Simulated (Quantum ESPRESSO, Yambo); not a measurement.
# A GW chain in Yambo: TeWS (1T monolayer (Janus)), part 3 of 3

Wanted: ground state, empty states, screening and self-energy for TeWS (1T monolayer (Janus)).

Quantum ESPRESSO 7.5 and Yambo 5.3.0; PBE and many-body steps on it, plane waves. Known limits of the many-body steps: not at the basis limit; no spin-orbit coupling.

So far. Step 3 (Bands along the symmetry lines): The gap is 0.271 eV, as in the run before at this level. Step 4 (Empty states on the mesh, 6×6×1 mesh, 72 bands): On this mesh the gap is 0.430 eV. The earlier step found 0.271 eV, so this mesh misses an edge.

### 6. Screening and self-energy, 6×6×1 mesh, 72 bands, screening to 74.8 eV

Now the one-shot GW correction: screening in the RPA, then the self-energy of the levels asked for.

This step: G0W0 on PBE, plane waves, norm-conserving pseudopotentials.

gw1.in reads:

```
HF_and_locXC
gw0
dyson
ppa
em1d
rim_cut
rim_w
RandQpts= 3000000
RandGvec= 100 RL
CUTGeo= "slab z"
RandGvecW= 9 RL
EXXRLvcs= 88 Ry
VXCRLvcs= 352 Ry
Chimod= "HARTREE"
% BndsRnXp
 1 | 72 |
%
NGsBlkXp= 5.5 Ry
% LongDrXp
 1 | 1 | 0 |
%
% GbndRnge
 1 | 72 |
%
DysSolver= "n"
ExtendOut
PPAPntXp= 27.21138 eV
% QPkrange
 7 | 7 | 21 | 24 |
 5 | 5 | 21 | 24 |
 1 | 1 | 21 | 24 |
%
```

On the command line:

```console
$ OMP_NUM_THREADS=1 mpirun -n 4 yambo -F gw1.in -J gw1 -C gw1 > gw1.log
```

Output:

```text
 Yambo, version 5.3.0

 [02] CORE Variables Setup
 =========================

  [... cell, symmetries and grids as in the set-up ...]

  [02.05] Energies & Occupations
  ==============================

  [X] === General ===
  [X] Electronic Temperature                        :  0.000000  0.000000 [eV K]
  [X] Bosonic    Temperature                        :  0.000000  0.000000 [eV K]
  [X] Finite Temperature mode                       : no
  [X] El. density                                   :  0.28642E+24 [cm-3]
  [X] Fermi Level                                   :  3.069917 [eV]

  [X] === Gaps and Widths ===
  [X] Conduction Band Min                           :  0.429560 [eV]
  [X] Valence Band Max                              :  0.000000 [eV]
  [X] Filled Bands                                  :  22
  [X] Empty Bands                                   :   23   72
  [X] Direct Gap                                    :  0.667250 [eV]
  [X] Direct Gap localized at k                     :   7
  [X] Indirect Gap                                  :  0.429560 [eV]
  [X] Indirect Gap between kpts                     :   7   5
  [X] Last valence band width                       :  1.012031 [eV]
  [X] 1st conduction band width                     :  1.108779 [eV]

 [03] Transferred momenta grid and indexing
 ==========================================

 IBZ Q-points                                      :   7
 BZ  Q-points                                      :   36

 K/Q-points units:
 rlu = crystal or reduced units; cc = cartesian coordinates; iku = interal k-units

 Q [1]          [rlu]:  0.000000  0.000000  0.000000
 Q [2]          [rlu]:  0.12456E-16  0.16667       0.0000
 Q [3]          [rlu]:  0.24912E-16  0.33333       0.0000
 Q [4]          [rlu]: -0.37368E-16 -0.50000       0.0000
 Q [5]          [rlu]:  0.166667  0.166667  0.000000
 Q [6]          [rlu]:  0.166667  0.333333  0.000000
 Q [7]          [rlu]:  0.333333  0.333333  0.000000

 [04] Coloumb potential Random Integration (RIM)
 ===============================================

 Performing RIM of v_slab

  [04.01] RIM initialization
  ==========================

  * Diagonal components only detected *

  8 x (sBL volume)        :  0.053171 [a.u.]
  sBZ random points       :  3000000
  Points outside the sBZ  :  24001124
  RL volume               :  0.239269 [a.u.]
  Integrated volume       :  0.239258 [a.u.]

  [04.02] RIM integrals
  =====================

  Gamma point sphere radius             :  0.045123 [a.u.]
  Points outside the sphere             :  2398760
  [Int_sBZ(q=0) 1/q^2]*(Vol_sBZ)^(-1/3) =:  7.599685
                                 should be <:  7.795600

  Summary of Coulomb integrals for non-metallic bands |Q|[au] RIM/Bare

  Q [1] 0.100000E-4 0.974869 * Q [2] 0.192175 1.055569
  Q [5] 0.332856 1.038406 * Q [3] 0.384349 1.031464
  Q [6] 0.508446 1.019467 * Q [4] 0.576524 1.015540
  Q [7] 0.665713 1.011492
  Non-periodic chartesian directions : none
  Optical renormalization            :  30.23562 [au]
  Polarizability dimension           : length

 [05] Coloumb potential CutOffslab
 =================================

 Cut directionsZ
 Slab Cutoff:Z
 Symmetry test passed : yes

 [06] Dipoles
 ============

  [06.01] Setup: observables and procedures
  =========================================

  [WARNING] [x,Vnl] slows the Dipoles computation. To neglect it rename the ns.kb_pp file

 [07] Dynamic Dielectric Matrix (PPA)
 ====================================

 [WR./gw1//ndb.pp]---------------------------------------------------------------
  Brillouin Zone Q/K grids (IBZ/BZ)                :    7   36    7   36
  RL vectors                                       :  17659 [WF]
  Coulomb cutoff potential                         : slab z
  Electronic Temperature                           :  0.000000 [K]
  Bosonic    Temperature                           :  0.000000 [K]
  PPA    diel. fun.  energies                      : Perdew, Burke & Ernzerhof(X)+Perdew, Burke & Ernzerhof(C)
  wavefunctions                                    : Perdew, Burke & Ernzerhof(X)+Perdew, Burke & Ernzerhof(C)
  Global Gauge                                     : length
  X matrix size                                    :  281
  X band range                                     :    1   72
  X e/h energy range                               : -1.000000 -1.000000 [eV]
  X Time ordering                                  : R
  X Hxc Kernel                                     : HARTREE
  X Drude frequency                                :  0.000000  0.000000
  X poles                                          :  100.0000 [o/o]
  RL vectors in the sum                            :  17659
  [r,Vnl] included                                 : yes
  Field direction                                  :  0.707107E-5  0.707107E-5   0.00000
  BZ energy Double Grid                            : no
  BZ energy DbGd points                            : 0
  BZ Q point size factor                           : -1.000000
  X Optical Averaged directions                    : none

 [08] Local Exchange-Correlation + Non-Local Fock
 ================================================

 [VXC] Plane waves :  115651
 [EXS] Plane waves :  14467

 QP @ state[ 1 ] K range:  1  1
 QP @ state[ 1 ] b range:  21  24
 QP @ state[ 2 ] K range:   5   5
 QP @ state[ 2 ] b range:  21  24
 QP @ state[ 3 ] K range:   7   7
 QP @ state[ 3 ] b range:  21  24

 [xc] Functional : Perdew, Burke & Ernzerhof(X)+Perdew, Burke & Ernzerhof(C)
 [xc] LIBXC used to calculate xc functional
  PP Number of Atomic Species                      :  3
  NLCC RL compoments                               :  115651
  PP Number of Atomic Species                      :  3
  NLCC RL compoments                               :  115651

 [xc] E_xc :  -30.36627 [Ha]
      E_xc :  -60.73254 [Ry]

  Local XC kind (lXC) : Perdew, Burke & Ernzerhof(X)+Perdew, Burke & Ernzerhof(C)
  Non-Local XC kind (nlXC) : Hartree-Fock

  Corrections @ K [1] :  [eV]
 <21|nlXC|21> = -15.99091  0.57291E-17 <21|lXC|21> = -15.99585 -0.37763E-15
 <22|nlXC|22> = -14.38955  0.36774E-17 <22|lXC|22> = -13.97633  0.47204E-16
 <23|nlXC|23> = -11.74284 -0.27579E-17 <23|lXC|23> = -14.57383 -0.28323E-15
 <24|nlXC|24> = -11.74281 -0.57922E-18 <24|lXC|24> = -14.57382  0.000000

  Corrections @ K [5] :  [eV]
 <21|nlXC|21> = -15.62328 -0.37819E-17 <21|lXC|21> = -13.86435  0.11801E-16
 <22|nlXC|22> = -14.84055  0.83897E-17 <22|lXC|22> = -14.71013 -0.47204E-16
 <23|nlXC|23> = -11.67599 -0.12123E-17 <23|lXC|23> = -14.83977 -0.94408E-16
 <24|nlXC|24> = -11.02184 -0.54209E-18 <24|lXC|24> = -15.34732  0.18882E-15

  Corrections @ K [7] :  [eV]
 <21|nlXC|21> = -16.06672  0.40518E-17 <21|lXC|21> = -13.72428  0.94408E-16
 <22|nlXC|22> = -13.38163  0.33853E-18 <22|lXC|22> = -14.35591 -0.47204E-16
 <23|nlXC|23> = -12.19192  0.81195E-17 <23|lXC|23> = -15.34956 -0.25962E-15
 <24|nlXC|24> = -11.56501 -0.36873E-17 <24|lXC|24> = -15.98850  0.000000

  [08.01] Hartree-Fock occupations report
  =======================================

  [Hartree-Fock] === General ===
  [Hartree-Fock] Electronic Temperature             :  0.000000  0.000000 [eV K]
  [Hartree-Fock] Bosonic    Temperature             :  0.000000  0.000000 [eV K]
  [Hartree-Fock] Finite Temperature mode            : no
  [Hartree-Fock] El. density                        :  0.28642E+24 [cm-3]
  [Hartree-Fock] Fermi Level                        :  3.069917 [eV]

  [Hartree-Fock] === Gaps and Widths ===
  [Hartree-Fock] Conduction Band Min                :  0.638863 [eV]
  [Hartree-Fock] Valence Band Max                   :  0.974280 [eV]
  [Hartree-Fock] Filled Bands                       :  22
  [Hartree-Fock] Empty Bands                        :   23   72
  [Hartree-Fock] Direct Gap                         :  1.173278 [eV]
  [Hartree-Fock] Direct Gap localized at k          :   6
  [Hartree-Fock] Indirect Gap                       : -0.335417 [eV]
  [Hartree-Fock] Indirect Gap between kpts          :   7   6
  [Hartree-Fock] Last valence band width            :  1.986312 [eV]
  [Hartree-Fock] 1st conduction band width          :  3.263888 [eV]

 [09] Dyson equation: Newton solver
 ==================================

  [09.01] RIM-W interpolation
  ===========================

  [WARNING] RIM-W works only for 2D semiconductors with slab cutoff
  Found compatible q grid: 2D
  q_min[ 1 ]:  0.16667      0.40519E-11   0.0000     [rlu]
   0.166667  0.083333  0.000000 [iku]
  q_min[ 2 ]:  0.12456E-16  0.16667       0.0000     [rlu]
   0.12456E-16  0.16667       0.0000     [iku]
  G-vectors :   9
  G-vectors loaded:   63
  Number of interpolated frequencies:  2

  Evaluating coefficients q = 0
  Evaluating coefficients q = 0

  [09.02] RIM-W integrals
  =======================

  8 x (sBL volume)        :  0.053171 [a.u.]
  sBZ random points       :  3000000
  Points outside the sBZ  :  24001124
  RL volume               :  0.239269 [a.u.]
  Integrated volume       :  0.239258 [a.u.]

  [09.03] RIM integrals
  =====================

  Comparison between head Wc = W - v averages: < Wc > [au] RIM-W/RIM

   < -Wc [Q = 1] > 0.552234E-1 0.208445E-3 * < -Wc [Q = 2] > 0.006098 0.005909
   < -Wc [Q = 3] > 0.001052 0.001030 * < -Wc [Q = 4] > 0.351790E-3 0.348166E-3
   < -Wc [Q = 5] > 0.001540 0.001499 * < -Wc [Q = 6] > 0.494826E-3 0.488526E-3
   < -Wc [Q = 7] > 0.232350E-3 0.230339E-3

  Comparison between head Wc = W - v averages: < Wc > [au] RIM-W/RIM

   < -Wc [G = 1,G`=0] > 0.552234E-1 0.208445E-3 * < -Wc [G = 2,G`=0] >-0.002792 0.000000
   < -Wc [G = 3,G`=0] >-0.002792 0.000000 * < -Wc [G = 4,G`=0] >-0.326001E-4  0.00000
   < -Wc [G = 5,G`=0] >-0.325939E-4  0.00000 * < -Wc [G = 6,G`=0] > 0.197863E-3  0.00000
   < -Wc [G = 7,G`=0] > 0.197857E-3  0.00000 * < -Wc [G = 8,G`=0] >-0.205488E-4  0.00000
   < -Wc [G = 9,G`=0] >-0.205487E-4  0.00000

 [10] G0W0 (W PPA)
 =================

 [  GW  ] Bands range     :    1   72
 [GW/PPA] G damping       :  0.100000 [eV]

 QP @ state[ 1 ] K range:  1  1
 QP @ state[ 1 ] b range:  21  24
 QP @ state[ 2 ] K range:   5   5
 QP @ state[ 2 ] b range:  21  24
 QP @ state[ 3 ] K range:   7   7
 QP @ state[ 3 ] b range:  21  24

  Sc/G bands                                       :    1   72
  Sc/G damping                                     :  0.100000 ev
  Sc bands terminator                              : no
  Sx RL components                                 :  14467

  QP @ state[ 1 ] K range                          :  1  1
  QP @ state[ 1 ] b range                          :  21  24
  QP @ state[ 2 ] K range                          :   5   5
  QP @ state[ 2 ] b range                          :  21  24
  QP @ state[ 3 ] K range                          :   7   7
  QP @ state[ 3 ] b range                          :  21  24
  GF energies kind                                 : Perdew, Burke & Ernzerhof(X)+Perdew, Burke & Ernzerhof(C)
  GF WF`s kind                                     : Perdew, Burke & Ernzerhof(X)+Perdew, Burke & Ernzerhof(C)
  Xs energies kind                                 : Perdew, Burke & Ernzerhof(X)+Perdew, Burke & Ernzerhof(C)
  Xs WF`s kind                                     : Perdew, Burke & Ernzerhof(X)+Perdew, Burke & Ernzerhof(C)

 [14] Game Over & Game summary
```

This step gave:

```
G0W0 gap on the points computed              : 0.7032 eV
starting gap on the mesh                     : 0.4296 eV
k of the valence top                         : 0.3333, 0.3333, 0
k of the conduction bottom                   : 0.1667, 0.1667, 0
least direct G0W0 gap on the computed points : 0.9959 eV
Z at the valence top                         : 0.6733
Z at the conduction bottom                   : 0.6657
```

The gap on the mesh goes from 0.43 eV to 0.70 eV, a correction of +0.27 eV. The start differs from the 0.27 eV found before because the two sample other k points.

Limits: finite bands, cutoff and mesh; no spin-orbit coupling. v1 is the top filled band, c1 the lowest empty one. The levels before and after the correction (eV, zero at the valence-band top of each column):

```
           conduction bottom  valence top
Kohn-Sham               0.43         0.00
     G0W0               0.70         0.00
```

```
                        level  energy (eV)
Kohn-Sham  (0.167 0.167 0) v2       -2.185
Kohn-Sham  (0.167 0.167 0) v1       -0.668
Kohn-Sham  (0.167 0.167 0) c1        0.430
Kohn-Sham  (0.167 0.167 0) c2        1.415
Kohn-Sham  (0.333 0.333 0) v2       -3.487
Kohn-Sham  (0.333 0.333 0) v1        0.000
Kohn-Sham  (0.333 0.333 0) c1        0.667
Kohn-Sham  (0.333 0.333 0) c2        0.893
     G0W0  (0.167 0.167 0) v2       -2.470
     G0W0  (0.167 0.167 0) v1       -0.675
     G0W0  (0.167 0.167 0) c1        0.703
     G0W0  (0.167 0.167 0) c2        1.787
     G0W0  (0.333 0.333 0) v2       -3.870
     G0W0  (0.333 0.333 0) v1        0.000
     G0W0  (0.333 0.333 0) c1        0.996
     G0W0  (0.333 0.333 0) c2        1.371
```

### 7. Where the time went

Times are wall times on the hardware named with each run, good to a factor of about two.

```
                          step     time  memory (GiB)
                  ground state     39 s          0.69
bands along the symmetry lines     13 s          0.51
      empty states on the mesh     18 s          0.73
```

### 8. Summary of results

```
PBE gap                              : 0.27 eV, indirect
G0W0 gap on the mesh                 : 0.70 eV
G0W0 gap over the zone (rigid shift) : 0.54 eV
GW settings                          : 6×6×1 mesh, 72 bands, screening to 74.8 eV, Godby-Needs plasmon pole
known limits                         : not at the basis limit; no spin-orbit coupling
```

**Reading.** G0W0 moves the gap on the mesh from 0.43 eV to 0.70 eV (+0.27 eV), with Z of 0.67 and 0.67 at the edges. The mesh misses the band edges by 0.16 eV in all; a rigid shift gives 0.54 eV for the zone. Only 3 of the mesh's irreducible points were corrected, so a valley elsewhere could overtake. The dearest step here is «screening and self-energy». Bands and cutoff are finite, so the gap is not at the basis limit. The miss can reach some tenths of an eV and take either sign; the mesh is an error of its own. In the G0W0 run levels were corrected at 3 k points alone, so a gap called «on the mesh» is the least over those, and an edge elsewhere would be missed. A denser mesh or path gives a starting gap of 0.27 eV: the GW mesh misses a band edge, so its gaps are not the fundamental one. The many-body steps are scalar-relativistic: spin-orbit coupling is not in them.

[Paths, hosts, dates, memory and timing lines, banners, echoed tables and standing remarks are left out of the program output.]

[Logs are printed without paths, hosts, clocks, repeated set-up lines and the standing remarks that a program may print on its own settings, such as how far it seeks lower states.]

[Runs of the session that timed out or met a known fault of the program may be left out.]

[Hosts, paths, dates, database ids (printed as entryN), source tags and the programs' standing remarks are cut or masked in the printed files.]
